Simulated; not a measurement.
# TaN (Fm-3m) under uniaxial strain along [110]

Aim: how do the optical modes of TaN (Fm-3m) shift and split under this strain?

Calculated with an electronic-structure code; DFT LDA, scalar-relativistic, plane waves, PAW; PAW set soft_1.

### 1. The starting structure

It takes space group Fm-3m (No. 225, cubic). The conventional cell has a = 4.358 Å, b = 4.358 Å, c = 4.358 Å, α = 90.00°, β = 90.00°, γ = 90.00°. N has 6 Ta at 2.18 Å nearest. Nearest to Ta lie 6 N at 2.18 Å. Farther neighbours and most contacts between anions are not listed.

### 2. Relaxation

The cell and atoms are relaxed, since residual forces and stress would shift the frequencies.

Input file input.yaml:

```yaml
crystal:
  lattice:
    - [0.0, 2.179, 2.179]
    - [2.179, 0.0, 2.179]
    - [2.179, 2.179, 0.0]
  atoms:
    - { symbol: "N", position: [0.0, 0.0, 0.0] }
    - { symbol: Ta, position: [0.5, 0.5, 0.5] }
kpoints:
  mp_grid: { grid: [16, 16, 16] }
hamiltonian:
  xc: lda
  pseudopotentials: { kind: paw, paw: { folder: soft_1 }, xc_functional: pbe }
scf:
  occupations: { method: gaussian, width: 0.1 }
output:
  forces: true
  stress: true
  eigenvalues: true
  write_density: true
  write_potential: true
  elf: true
  volumetric_format: npy
relax:
  adjacent_minimum: "off"
  f_tol: 0.005
  max_steps: 80
  cell: { stress_tol: 0.05 }
```

Started as:

```sh
> dft run input.yaml --threads 4 --pin off --max-ram 10240MiB --backend cpu --events-out ev --progress --plain --runs-dir out
```

Numbers of over 12 decimals in the logs are rounded to 6 here.

Output:

```text
Engine: dft, aarch64-unknown-linux-gnu
Pseudopotentials: kind: paw
Pseudopotential: N, paw, valence charge 5, recommended cutoff 420 eV (normal), soft_1/N.paw
Pseudopotential: Ta, paw, valence charge 13, recommended cutoff 420 eV (normal), soft_1/Ta.paw
Functional definition: SPW92
  exchange = slater_x
  correlation = pw_c
Crystal: 2 atoms, lattice volume = 20.692 Å³
Basis set: ecut = 420 eV, 411 PW (Γ)
Bands: 13, of which v1, the nominal top of the filled ones, is band 9 counted from 1 (8 counted from 0)
Symmetry: 48 space group operations
Space group: Fm-3m (ITA 225), of the structure as read, at distance tolerance 2.7e-5 Å
k-points: 145 of 4096
Non-local potential: N, projectors of the file, l = 0: 2, l = 1: 2, l = 2: 1
Non-local potential: Ta, projectors of the file, l = 0: 3, l = 1: 2, l = 2: 2, l = 3: 1
PAW form: soft (Blöchl's): semilocal exchange-correlation on the pseudo side does not see the compensation charge
PAW frozen core: N, regenerated for the run's functional, and the local potential with it (the file was generated under x = pbe(κ = 0.804, μ = 0.219515), c = pbe(β = 0.066725))
PAW frozen core: Ta, regenerated for the run's functional, and the local potential with it (the file was generated under x = pbe(κ = 0.804, μ = 0.219515), c = pbe(β = 0.066725))
PAW one-centre angular grid: N, 110 points (default); XC on 64 Gauss nodes
PAW one-centre angular grid: Ta, 590 points (default); XC on 64 Gauss nodes
Initial density: superposition of atomic densities (chi_scale 0.1, normalization cell, long waves kept (reshape's long-wave potential 0.00 eV rms))
Initial wavefunctions: pseudopotential atomic-orbital guess
Functional: x = slater, c = lda
SCF iter   1: F=—  HF=-10059.589000 eV  |F-HF|=—  |Δ(HF+E_count)|=         —  Δρ=5.04e-2  dr2=5.40e-1  ethr=3.10e-3  ⟨swp⟩=5.1  Hψ=19754  notcnv=0
automatic band count: the SCF goes on with 17 bands, as 13 were too few: the levels above may hold too much charge
preconditioner: auto → none  [metal: Δε(μ)=0.017 eV  Ē_g=16.107 eV  σ=0.100 eV  W_gap=0.10  n_scr=8 (ndim 8)  ℏωp=25.8 eV  f_vac=0.000  D(μ)=1.01/eV (n_scr^D=14)  sad-step TF]
SCF iter   2: F=—  HF=-10059.542095 eV  |F-HF|=—  |Δ(HF+E_count)|=   4.69e-2  Δρ=3.55e-2  dr2=3.00e-1  ethr=3.00e-3  ⟨swp⟩=1.0  Hψ=3625  notcnv=0  defer=3
SCF iter   3: F=—  HF=-10059.468941 eV  |F-HF|=—  |Δ(HF+E_count)|=   7.32e-2  Δρ=2.88e-3  dr2=4.11e-4  ethr=1.67e-3  ⟨swp⟩=2.4  Hψ=3319  notcnv=0  defer=27
SCF iter   4: F=—  HF=-10059.469091 eV  |F-HF|=—  |Δ(HF+E_count)|=   1.50e-4  Δρ=6.18e-4  dr2=9.98e-5  ethr=2.28e-6  ⟨swp⟩=2.7  Hψ=4614  notcnv=0  defer=273
SCF iter   5: F=—  HF=-10059.469066 eV  |F-HF|=—  |Δ(HF+E_count)|=   2.48e-5  Δρ=6.06e-5  dr2=6.52e-7  ethr=5.54e-7  ⟨swp⟩=2.4  Hψ=2975  notcnv=0  defer=287
SCF iter   6: F=-10059.469066 eV  HF=-10059.469066 eV  |F-HF|=3.23e-9  |Δ(HF+E_count)|=   1.26e-7  Δρ=6.29e-6  dr2=5.10e-9  ethr=5.56e-10  ⟨swp⟩=12.0  Hψ=15451  notcnv=0
SCF 1 converged in 6 iterations: F = -10059.469066 eV  dr2 = 5.10e-9
  greatest PAW one-centre occupation: 0.999 electrons in one spin orbital (limit 2), on the Ta atom at site 1 (counted from 0), in its partial waves of l = 0
relax step   1: F+E_penalty+E_count = -10059.46906566 eV  Δ(F+E_penalty+E_count) = +0.000e0 eV  max|allowed force component| = 1.926e-29 eV/Å  Δτ_max = 0.0000 Å  P = -2.641 GPa  Ω = 20.692 Å³  (6 SCF iters, dr2 threshold 1.00e-7 eV, accepted)
Crystal: 2 atoms, lattice volume = 20.489 Å³
Bands: 17, of which v1, the nominal top of the filled ones, is band 9 counted from 1 (8 counted from 0)
Initial density: handed on by an earlier stage of this run
Initial wavefunctions: those handed on with the density
iter 1 solved again at ethr=3.88e-6 eV; its pass at ethr=3.10e-3 eV (dr2=6.98e-4 eV) is discarded
SCF iter   1: F=—  HF=-10059.470751 eV  |F-HF|=—  |Δ(HF+E_count)|=         —  Δρ=1.82e-3  dr2=6.74e-4  ethr=3.88e-6  ⟨swp⟩=1.6  Hψ=12097  notcnv=0
preconditioner: auto → none  [metal: Δε(μ)=0.021 eV  Ē_g=15.966 eV  σ=0.100 eV  W_gap=0.12  n_scr=8 (ndim 8)  ℏωp=25.9 eV  f_vac=0.000  D(μ)=1.10/eV (n_scr^D=14)]
SCF iter   2: F=—  HF=-10059.470602 eV  |F-HF|=—  |Δ(HF+E_count)|=   1.50e-4  Δρ=6.90e-4  dr2=1.13e-4  ethr=3.74e-6  ⟨swp⟩=1.0  Hψ=2465  notcnv=0
SCF iter   3: F=—  HF=-10059.470572 eV  |F-HF|=—  |Δ(HF+E_count)|=   3.02e-5  Δρ=8.41e-5  dr2=1.21e-6  ethr=6.28e-7  ⟨swp⟩=1.1  Hψ=2523  notcnv=0
iter 4 did not close the SCF: its close was put off for the readings that it lacked (scf_convergence_deferred on its scf_iter line)
SCF iter   4: F=-10059.470571 eV  HF=-10059.470571 eV  |F-HF|=1.06e-8  |Δ(HF+E_count)|=   3.52e-7  Δρ=1.02e-5  dr2=1.70e-8  ethr=6.74e-9  ⟨swp⟩=1.1  Hψ=2494  notcnv=0
iter 5 did not close the SCF: its close was put off for the readings that it lacked (scf_convergence_deferred on its scf_iter line)
SCF iter   5: F=-10059.470571 eV  HF=-10059.470571 eV  |F-HF|=1.13e-10  |Δ(HF+E_count)|=   1.39e-9  Δρ=1.27e-6  dr2=2.13e-10  ethr=9.46e-11  ⟨swp⟩=2.3  Hψ=3109  notcnv=0
SCF iter   6: F=-10059.470571 eV  HF=-10059.470571 eV  |F-HF|=0.00e0  |Δ(HF+E_count)|=  1.09e-11  Δρ=1.58e-7  dr2=3.67e-12  ethr=1.19e-12  ⟨swp⟩=4.0  Hψ=9757  notcnv=0
SCF 2 converged in 6 iterations: F = -10059.470571 eV  dr2 = 3.67e-12
relax step   2: F+E_penalty+E_count = -10059.47057124 eV  Δ(F+E_penalty+E_count) = -1.506e-3 eV  max|allowed force component| = 9.581e-30 eV/Å  Δτ_max = 0.0000 Å  P = +1.075 GPa  Ω = 20.489 Å³  energy of the carried Pulay correction = +4.916e-4 eV  (6 SCF iters, dr2 threshold 2.00e-7 eV, accepted)
Crystal: 2 atoms, lattice volume = 20.547 Å³
iter 1 solved again at ethr=3.33e-7 eV; its pass at ethr=3.10e-3 eV (dr2=5.99e-5 eV) is discarded
SCF iter   1: F=—  HF=-10059.470638 eV  |F-HF|=—  |Δ(HF+E_count)|=         —  Δρ=5.31e-4  dr2=5.76e-5  ethr=3.33e-7  ⟨swp⟩=1.0  Hψ=11387  notcnv=0
preconditioner: auto → none  [metal: Δε(μ)=0.020 eV  Ē_g=15.919 eV  σ=0.100 eV  W_gap=0.11  n_scr=8 (ndim 8)  ℏωp=25.9 eV  f_vac=0.000  D(μ)=1.10/eV (n_scr^D=14)]
SCF iter   2: F=—  HF=-10059.470625 eV  |F-HF|=—  |Δ(HF+E_count)|=   1.29e-5  Δρ=2.02e-4  dr2=9.70e-6  ethr=3.20e-7  ⟨swp⟩=1.0  Hψ=2465  notcnv=0
iter 3 did not close the SCF: its close was put off for the readings that it lacked (scf_convergence_deferred on its scf_iter line)
SCF iter   3: F=-10059.470623 eV  HF=-10059.470623 eV  |F-HF|=6.97e-8  |Δ(HF+E_count)|=   2.53e-6  Δρ=2.45e-5  dr2=1.04e-7  ethr=5.39e-8  ⟨swp⟩=1.1  Hψ=2523  notcnv=0
iter 4 did not close the SCF: its close was put off for the readings that it lacked (scf_convergence_deferred on its scf_iter line)
SCF iter   4: F=-10059.470623 eV  HF=-10059.470623 eV  |F-HF|=9.08e-10  |Δ(HF+E_count)|=   3.01e-8  Δρ=2.98e-6  dr2=1.45e-9  ethr=5.77e-10  ⟨swp⟩=1.1  Hψ=2495  notcnv=0
iter 5 did not close the SCF: its close was put off for the readings that it lacked (scf_convergence_deferred on its scf_iter line)
SCF iter   5: F=-10059.470623 eV  HF=-10059.470623 eV  |F-HF|=9.09e-12  |Δ(HF+E_count)|=  5.82e-11  Δρ=3.65e-7  dr2=1.74e-11  ethr=8.08e-12  ⟨swp⟩=2.3  Hψ=3080  notcnv=0
SCF iter   6: F=-10059.470623 eV  HF=-10059.470623 eV  |F-HF|=1.82e-12  |Δ(HF+E_count)|=    0.00e0  Δρ=4.58e-8  dr2=3.10e-13  ethr=1.00e-12  ⟨swp⟩=4.0  Hψ=8731  notcnv=0
SCF 3 converged in 6 iterations: F = -10059.470623 eV  dr2 = 3.10e-13
relax step   3: F+E_penalty+E_count = -10059.47062265 eV  Δ(F+E_penalty+E_count) = -5.141e-5 eV  max|allowed force component| = 1.147e-29 eV/Å  Δτ_max = 0.0000 Å  P = -0.013 GPa  Ω = 20.547 Å³  energy of the carried Pulay correction = +3.498e-4 eV  (6 SCF iters, dr2 threshold 2.00e-7 eV, accepted)
Initial wavefunctions: pseudopotential atomic-orbital guess (no wavefunctions were taken with the density)
iter 1 solved again at ethr=1.59e-8 eV; its pass at ethr=3.10e-3 eV (dr2=2.87e-6 eV) is discarded
SCF iter   1: F=—  HF=-10059.470284 eV  |F-HF|=—  |Δ(HF+E_count)|=         —  Δρ=3.76e-5  dr2=4.44e-8  ethr=1.59e-8  ⟨swp⟩=3.0  Hψ=17457  notcnv=0
preconditioner: auto → none  [metal: Δε(μ)=0.021 eV  Ē_g=15.921 eV  σ=0.100 eV  W_gap=0.11  n_scr=8 (ndim 8)  ℏωp=25.9 eV  f_vac=0.000  D(μ)=1.10/eV (n_scr^D=14)]
SCF iter   2: F=—  HF=-10059.470284 eV  |F-HF|=—  |Δ(HF+E_count)|=   1.46e-7  Δρ=1.77e-5  dr2=7.56e-9  ethr=2.47e-10  ⟨swp⟩=2.1  Hψ=3228  notcnv=0
SCF iter   3: F=—  HF=-10059.470284 eV  |F-HF|=—  |Δ(HF+E_count)|=   3.40e-9  Δρ=1.72e-6  dr2=1.02e-10  ethr=4.20e-11  ⟨swp⟩=2.5  Hψ=3111  notcnv=0
iter 4 did not close the SCF: its close was put off for the readings that it lacked (scf_convergence_deferred on its scf_iter line)
SCF iter   4: F=-10059.470284 eV  HF=-10059.470284 eV  |F-HF|=5.46e-12  |Δ(HF+E_count)|=  5.46e-11  Δρ=8.62e-8  dr2=6.99e-13  ethr=1.00e-12  ⟨swp⟩=1.1  Hψ=2563  notcnv=0
iter 5 did not close the SCF: its close was put off for the readings that it lacked (scf_convergence_deferred on its scf_iter line)
SCF iter   5: F=-10059.470284 eV  HF=-10059.470284 eV  |F-HF|=1.82e-12  |Δ(HF+E_count)|=  1.82e-12  Δρ=1.68e-8  dr2=1.28e-14  ethr=1.00e-12  ⟨swp⟩=1.0  Hψ=2465  notcnv=0
iter 6 did not close the SCF: its close was put off for the readings that it lacked (scf_convergence_deferred on its scf_iter line)
SCF iter   6: F=-10059.470284 eV  HF=-10059.470284 eV  |F-HF|=1.82e-12  |Δ(HF+E_count)|=  1.82e-12  Δρ=1.97e-9  dr2=7.06e-16  ethr=1.00e-12  ⟨swp⟩=1.0  Hψ=2465  notcnv=0
iter 7 did not close the SCF: its close was put off for the readings that it lacked (scf_convergence_deferred on its scf_iter line)
SCF iter   7: F=-10059.470284 eV  HF=-10059.470284 eV  |F-HF|=3.64e-12  |Δ(HF+E_count)|=  1.82e-12  Δρ=2.32e-10  dr2=6.44e-18  ethr=1.00e-12  ⟨swp⟩=1.0  Hψ=2465  notcnv=0
SCF iter   8: F=-10059.470284 eV  HF=-10059.470284 eV  |F-HF|=1.82e-12  |Δ(HF+E_count)|=    0.00e0  Δρ=4.77e-11  dr2=3.81e-19  ethr=1.00e-12  ⟨swp⟩=1.2  Hψ=5599  notcnv=0
SCF 4 converged in 8 iterations: F = -10059.470284 eV  dr2 = 3.81e-19
relax step   4: F+E_penalty+E_count = -10059.47028415 eV  Δ(F+E_penalty+E_count) = +3.385e-4 eV  max|allowed force component| = 9.138e-30 eV/Å  Δτ_max = 0.0000 Å  P = -0.039 GPa  Ω = 20.547 Å³  stress off target by 3.86e-2 GPa  SCF on the basis re-selected at this cell (its energy is not comparable with the rows above)  (8 SCF iters)
basis re-selected at this cell: Δ(F+E_penalty+E_count) = +3.385e-4 eV, ΔP = -0.026 GPa vs the last step (what re-selecting the basis moved, of the pressure what is left beyond the Pulay correction that the steps carried, after the strain that the cell walked since its last selection, with what the two solves' SCF thresholds leave and, on support functions, any second-order correction that the steps lacked; it is no m [...]
SCF converged after 8 iterations
Free energy (F): -10059.470284 eV
Harris-Foulkes:  -10059.470284 eV  (|F-HF|=1.82e-12)
Internal energy: -10059.464776 eV  (E = F + TS)
E sigma→0 (E₀):  -10059.467530 eV
Entropy (-TS):   -0.005508 eV (-2.754 meV/atom)
Fermi energy:    21.998710 eV
--- Per-component energies (eV) ---
  E_band       = -38.710180
  E_kinetic    = 527.547031
  E_local      = -551.894184  (includes V_loc(G=0)·N_el)
  E_nonlocal   = 30.479611
  E_hartree    = 197.967071
  E_xc         = -379.506949
  E_vxc        = -311.814510  (∫ρ·V_xc dr)
  E_paw        = -8176.883104  (= ΣΔE_a)
  E_vpaw       = -128.963125  (= ΣTr[D̂ρ^β])
  E_aug_tail   = 0.000854  (compensation charges beyond the density's cutoff)
  E_ewald      = -1707.514147
  E_core_change = 0.339041  (= ΣΔE_core)
  E_smearing   = -0.005508  (= −TS)
  E_closure    = 0.000000  (closes the sum)
  Σ components = -10059.470284   (vs F -10059.470284, Δ=0.00e0)
--- Forces (eV/Å), atoms counted from 1 ---
  atom   1  N     -0.00000000     0.00000000     0.00000000
  atom   2  Ta     0.00000000    -0.00000000     0.00000000
  max |Σ_I F_I| component: 1.85e-29 eV/Å
--- Stress (GPa, compression-positive) ---
       -0.038565      -0.000000      -0.000000
       -0.000000      -0.038565      -0.000000
       -0.000000      -0.000000      -0.038565
  P = ⅓ Tr σ = -0.0386 GPa (-0.386 kbar)
--- Band table (eV; the first three rows and the last of 145) ---
  k-point 0: bands = [... 5 lower, 18.1196, 18.1196, 18.1196, 19.7958, 19.7958, 19.7958, 22.0374, 22.0374, ... 4 higher]
  k-point 1: bands = [... 5 lower, 17.6002, 17.7577, 17.7577, 19.9613, 19.9613, 20.0411, 22.4522, 22.4522, ... 4 higher]
  k-point 2: bands = [... 5 lower, 16.5514, 17.0166, 17.0166, 20.3438, 20.3438, 20.4068, 23.4542, 23.4542, ... 4 higher]
  k-point 144: bands = [... 5 lower, 14.3553, 15.1562, 15.1562, 21.8119, 21.8119, 25.7725, 26.4135, 26.7438, ... 4 higher]
--- Relaxed structure (3 steps of the walk, 3 accepted, 1 SCFs on fresh bases) ---
  F+E_penalty+E_count = -10059.47028415 eV   max|allowed force component| = 9.138e-30 eV/Å   (the final SCF, on the basis selected at the relaxed cell)
  cell:  # Å, volume = 20.5471 Å³
    - [0, 2.173904, 2.173904]
    - [2.173904, 0, 2.173904]
    - [2.173904, 2.173904, 0]
  atoms:
    - { symbol: N, position: [0, 0, 0] }
    - { symbol: Ta, position: [0.5, 0.5, 0.5] }
```

The job ended after 3.8 s (4 threads of Arm Neoverse V1, shared host; peak memory 0.35 GiB; 14 s of CPU time).

Relaxation path:

| step | energy less that of the first step (eV) | largest force component (eV/Å) | pressure (GPa) | volume (Å³) |
| --- | --- | --- | --- | --- |
| 1 | 0.0000 | 0.0000 | -2.64 | 20.69 |
| 2 | -0.0015 | 0.0000 | 1.08 | 20.49 |
| 3 | -0.0016 | 0.0000 | -0.01 | 20.55 |
| 4* | -0.0012 | 0.0000 | -0.04 | 20.55 |

Relaxation steps marked * repeat the geometry before them on a plane-wave basis chosen anew for their cell, so energy and pressure can jump there.

Forces are held to the 48 operations that the run works with; a distortion that breaks them can't arise in this run.

| conventional cell, symmetrised | before | after | change |
| --- | --- | --- | --- |
| a (Å) | 4.358 | 4.348 | -0.2 % |
| b (Å) | 4.358 | 4.348 | -0.2 % |
| c (Å) | 4.358 | 4.348 | -0.2 % |
| volume (Å³/atom) | 10.35 | 10.27 | -0.7 % |

Final coordinates:

```xyz
2
Lattice="0.0000 2.1739 2.1739 2.1739 0.0000 2.1739 2.1739 2.1739 0.0000" Properties=species:S:1:pos:R:3 pbc="T T T"
N     0.0000    0.0000    0.0000
Ta    2.1739    2.1739    2.1739
```

This step gave:

* pressure: -0.03856 GPa
* volume per atom: 10.27 Å³
* gap on the k-mesh: 0 eV

Valence density in the ac plane of the conventional cell at fractional y = 0.000, with atoms of N and Ta within 0.2 Å of it. It is the smooth field of the valence electrons, not physical close to the nuclei.

Values in e/Å³, 14 rows by 14 columns, each cell a mean:
```
3.4 2.5 1.1 0.6 1.1 3.3 4.6 4.3 4.3 2.1 0.7 0.7 1.7 3.1
1.9 1.3 0.7 0.4 0.6 1.8 3.3 3.6 2.7 1.1 0.5 0.5 0.9 1.7
0.8 0.6 0.4 0.3 0.3 0.6 1.1 1.3 0.9 0.5 0.3 0.3 0.5 0.7
0.8 0.6 0.4 0.3 0.3 0.4 0.6 0.6 0.5 0.3 0.3 0.3 0.5 0.7
2.4 1.7 0.7 0.4 0.4 0.7 1.1 1.3 0.9 0.5 0.3 0.5 1.1 2.1
4.5 3.8 1.7 0.6 0.6 1.3 2.5 2.9 2.0 0.9 0.5 0.9 2.7 4.3
3.7 4.5 2.4 0.8 0.8 1.9 3.4 3.4 2.9 1.3 0.6 1.3 3.6 4.3
4.3 4.3 2.1 0.7 0.7 1.7 3.1 3.4 2.5 1.1 0.6 1.1 3.3 4.6
3.6 2.7 1.1 0.5 0.5 0.9 1.7 1.9 1.3 0.7 0.4 0.6 1.8 3.3
1.3 0.9 0.5 0.3 0.3 0.5 0.7 0.8 0.6 0.4 0.3 0.3 0.6 1.1
0.6 0.5 0.3 0.3 0.3 0.5 0.7 0.8 0.6 0.4 0.3 0.3 0.4 0.6
1.3 0.9 0.5 0.3 0.5 1.1 2.1 2.4 1.7 0.7 0.4 0.4 0.7 1.1
2.9 2.0 0.9 0.5 0.9 2.7 4.3 4.5 3.8 1.7 0.6 0.6 1.3 2.5
3.4 2.9 1.3 0.6 1.3 3.6 4.3 3.7 4.5 2.4 0.8 0.8 1.9 3.4
```
Columns run along a (4.3 Å), rows up along c (4.3 Å), edges of the conventional cell, whose origin can differ from the input's. Atoms in or near the plane, at fractional coordinates: N at (0.00, 0.00), N at (0.50, 0.50), Ta at (0.50, 0.00), Ta at (0.00, 0.50).

Electrostatic potential energy in the ac plane of the conventional cell at fractional y = 0.000, with atoms of N and Ta within 0.2 Å of it. With pseudopotentials it is smooth inside the atoms' cores, unlike the true potential.

Ten even steps from '0' (-44 eV) to '9' (19 eV), each cell a mean:
```
14896200148962
57998522368986
99999866789999
78999998999988
45799987899864
02589743589731
00479510378620
01489621489620
23689865799852
67899999999986
89999887899999
78998644579998
35897310258974
03786200047951
```
Columns run along a (4.3 Å; values clipped at the 3rd and 97th percentile), rows up along c (4.3 Å), edges of the conventional cell, whose origin can differ from the input's. Atoms in or near the plane, at fractional coordinates: N at (0.00, 0.00), N at (0.50, 0.50), Ta at (0.50, 0.00), Ta at (0.00, 0.50).

ELF in the ac plane of the conventional cell at fractional y = 0.000, with atoms of N and Ta within 0.2 Å of it. It is the smooth field of the valence electrons, not physical close to the nuclei.

Ten even steps from '0' (0.17) to '9' (0.76), each cell a mean:
```
38923853861595
99721688840499
65310133200245
11001222211001
76203799861046
69615987982288
06716930792383
38615953892385
88404999972168
32002456531013
22110011100122
98610467620379
79822886961598
07923830671693
```
Columns run along a (4.3 Å), rows up along c (4.3 Å), edges of the conventional cell, whose origin can differ from the input's. Atoms in or near the plane, at fractional coordinates: N at (0.00, 0.00), N at (0.50, 0.50), Ta at (0.50, 0.00), Ta at (0.00, 0.50).

In this step the volume went from 10.35 to 10.27 Å³/atom.

### 3. Tight relaxation

Phonons need small forces and stress, so the relaxation is finished with tight tolerances on 16×16×16 k points.

input.yaml, the sections that differ from step 2:

```yaml
crystal:
  lattice:
    - [0.0, 2.1739036719, 2.1739036719]
    - [2.1739036719, 0.0, 2.1739036719]
    - [2.1739036719, 2.1739036719, 0.0]
  atoms:
    - { symbol: "N", position: [0.0, 0.0, 0.0] }
    - { symbol: Ta, position: [0.5, 0.5, 0.5] }
scf:
  occupations: { method: methfessel_paxton, width: 0.2 }
output:
  forces: true
  stress: true
  eigenvalues: true
relax:
  adjacent_minimum: "off"
  f_tol: 0.001
  max_steps: 60
  cell: { stress_tol: 0.01 }
# kpoints, hamiltonian: as in step 2
```

Output:

```text
[...]
Crystal: 2 atoms, lattice volume = 20.547 Å³
Basis set: ecut = 420 eV, 411 PW (Γ)
Bands: 13, of which v1, the nominal top of the filled ones, is band 9 counted from 1 (8 counted from 0)
Symmetry: 48 space group operations
[...]
k-points: 145 of 4096
[...]
k-point 144: bands = [... 5 lower, 14.3578, 15.1589, 15.1589, 21.8150, 21.8150, 25.7762, 26.4177, 26.7478, ... 4 higher]
--- Relaxed structure (3 steps of the walk, 3 accepted, 1 SCFs on fresh bases) ---
[...]
cell:  # Å, volume = 20.5444 Å³
    - [0, 2.173808, 2.173808]
    - [2.173808, 0, 2.173808]
    - [2.173808, 2.173808, 0]
  atoms:
    - { symbol: N, position: [0, 0, 0] }
    - { symbol: Ta, position: [0.500000, 0.500000, 0.500000] }
[key lines of the parts left out:]
SCF converged after 3 iterations
Free energy (F): -10059.468552 eV
Fermi energy:    22.001754 eV
P = ⅓ Tr σ = -0.0005 GPa (-0.005 kbar)
```

Elapsed: 3.3 s, on 4 threads; peak memory 0.34 GiB; 12 s of CPU time.

Little changed from the start: no atom moved by 0.005 Å and no cell edge by 0.1 %.

Numbers from this step:

| Property | Result |
| --- | --- |
| pressure | -4.76e-4 GPa |

The forces vanish by symmetry and the pressure is 0.000 GPa, within the tolerances set. The cell now holds 10.27 Å³/atom.

[end of part 1 of 2]

[Logs are printed without paths, hosts, clocks, repeated set-up lines and the standing remarks that a program may print on its own settings, such as how far it seeks lower states.]

[Hosts, paths, dates, database ids (printed as entryN), source tags and the programs' standing remarks are cut or masked in the printed files.]
